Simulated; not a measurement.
Computed results, one entry a study.

```xyz
8
Lattice="3.785 0.000 0.000 -1.893 3.278 0.000 0.000 0.000 12.450" Properties=species:S:1:pos:R:3 pbc="T T T" subject="(ZnS)3(ZnSe)1 [0001] superlattice, started as wurtzite: phonons and vibrational spectra" method="DFT LDA, scalar-relativistic, plane waves, PAW" program="unnamed code" settings_of_one_run="cutoff 420 eV, 9×9×2 k-mesh, fixed occupations" cost="4 runs, 24 min in all on 4 threads of AMD EPYC 9R14 (Zen 4), shared host (the runs of this entry)" notes="The structure was built from a prototype and need not be the compound’s stable phase. The program’s warnings: field response mesh resolution. With the field response the log warns that the k mesh is coarse for the force constants too, so the frequencies may not be converged. The starting cell was built on a prototype and not taken from a measurement, so the phase need not exist. With the macroscopic field of the longitudinal modes the top of the zone-centre spectrum lies at 347 cm⁻¹, against 346 cm⁻¹ without it. Averaged over orientations, the strongest Raman line at 532 nm and 300 K is at 144 cm⁻¹, among the modes without the field; their longitudinal partners can be Raman active too. The tensors are the static, non-resonant ones, while 532 nm light (2.33 eV) lies above the computed gap. These are harmonic frequencies at zero temperature: anharmonic shifts, linewidths and thermal expansion are left out." space_group_after_relaxation_within_0p01_a="P3m1" volume_per_atom="19.3 Å³" gap_on_the_k_mesh="1.63 eV" highest_optical_mode_at_the_zone_centre_no_lo_to_term="346 cm⁻¹" top_of_the_zone_centre_spectrum_with_the_field="347 cm⁻¹" lowest_optical_zone_centre_mode="49.1 cm⁻¹" mean_high_frequency_dielectric_constant="6.42" mean_static_dielectric_constant="8.98" largest_born_charge_third_of_the_trace="-1.94 e" imaginary_modes_at_gamma_the_only_wavevector_solved="none"
S     0.000    2.185    2.401
S     1.893    1.093    5.448
S     0.000    2.185    8.497
Se    1.893    1.093   11.649
Zn    0.000    2.185    0.113
Zn    1.893    1.093    3.147
Zn    0.000    2.185    6.196
Zn    1.893    1.093    9.237
```

[Logs are printed without paths, hosts, clocks, repeated set-up lines and the standing remarks that a program may print on its own settings, such as how far it seeks lower states.]

[Hosts, paths, dates, database ids (printed as entryN), source tags and the programs' standing remarks are cut or masked in the printed files.]
